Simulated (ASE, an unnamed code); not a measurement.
**A faulty run on Al(100) slab with OH (106 atoms)**

Program: the unnamed code. The cell: 96 Al, 5 O and 5 H.

input.yaml reads:

```yaml
crystal:
  lattice:
    - [11.45513, 0.0, 0.0]
    - [0.0, 11.45513, 0.0]
    - [0.0, 0.0, 24.527]
  atoms:
    - { symbol: Al, position: [0.00107, 0.99751, 0.2441] }
    - { symbol: Al, position: [0.12272, 0.12734, 0.32888] }
    - { symbol: Al, position: [0.0029, 0.00688, 0.40952] }
    - { symbol: Al, position: [0.12828, 0.12281, 0.49309] }
    - { symbol: Al, position: [0.00236, 0.00367, 0.57499] }
    - { symbol: Al, position: [0.12586, 0.128, 0.65794] }
    - { symbol: Al, position: [0.00102, 0.2529, 0.24458] }
    - { symbol: Al, position: [0.12552, 0.37258, 0.32722] }
    - { symbol: Al, position: [0.00295, 0.25153, 0.40973] }
    - { symbol: Al, position: [0.12796, 0.37875, 0.49384] }
    - { symbol: Al, position: [0.9979, 0.2496, 0.57432] }
    - { symbol: Al, position: [0.13224, 0.37459, 0.65608] }
    - { symbol: Al, position: [0.00163, 0.49516, 0.24553] }
    - { symbol: Al, position: [0.12738, 0.62724, 0.32589] }
    - { symbol: Al, position: [0.9953, 0.49903, 0.41007] }
    - { symbol: Al, position: [0.12697, 0.62232, 0.49217] }
    - { symbol: Al, position: [0.00233, 0.49961, 0.5756] }
    - { symbol: Al, position: [0.12784, 0.62287, 0.6556] }
    [... 82 atom lines left out ...]
    - { symbol: O, position: [0.50121, 0.87384, 0.70733] }
    - { symbol: H, position: [0.53587, 0.90157, 0.73889] }
    - { symbol: O, position: [0.94179, 0.94117, 0.72075] }
    - { symbol: H, position: [0.97843, 0.9573, 0.75382] }
    - { symbol: O, position: [0.49662, 0.37737, 0.70713] }
    - { symbol: H, position: [0.53822, 0.39962, 0.7401] }
kpoints:
  mp_grid: { grid: [2, 2, 1] }
hamiltonian:
  xc: pbe
  dispersion: d3bj
scf:
  occupations: { method: methfessel_paxton, width: 0.15 }
  conv_thr: 60
  max_iter: 100
output:
  forces: true
```

Run with:

```
dft run input.yaml --threads 4 --pin off --max-ram 15872MiB --backend cpu --events-out ev --progress --plain --runs-dir out
```

Log:

```text
Error: YAML parse error: error: line 120 column 3: unknown field `conv_thr`, expected one of max_iter, algorithm, n_extra_bands, self_checks, convergence, lower_state_search, omitted_lower_state_checks, lower_solution_reach, mixing, occupations, eigensolver, initial_density, exx
   --> <input>:120:3
    |
118 | scf:
119 |   occupations: { method: methfessel_paxton, width: 0.15 }
120 |   conv_thr: 60
    |   ^ unknown field `conv_thr`, expected one of max_iter, algorithm, n_extra_bands, self_checks, convergence, lower_state_search, omitted_lower_state_checks, lower_solution_reach, mixing, occupations, eigensolver, initial_density, exx
121 |   max_iter: 100
122 | output:
    |
```

Run time: 0.02 s. Hardware: 4 threads of Intel Xeon Platinum 8559C (Emerald Rapids), shared host; peak memory 0.029 GiB.

What is at fault here, and what would mend it?

A keyword of another program: scf.conv_thr = 60.

The fix is to take the foreign keyword out.

The program refused it before any cycle.

[Logs are printed without paths, hosts, clocks, repeated set-up lines and the standing remarks that a program may print on its own settings, such as how far it seeks lower states.]

[Hosts, paths, dates, database ids (printed as entryN), source tags and the programs' standing remarks are cut or masked in the printed files.]
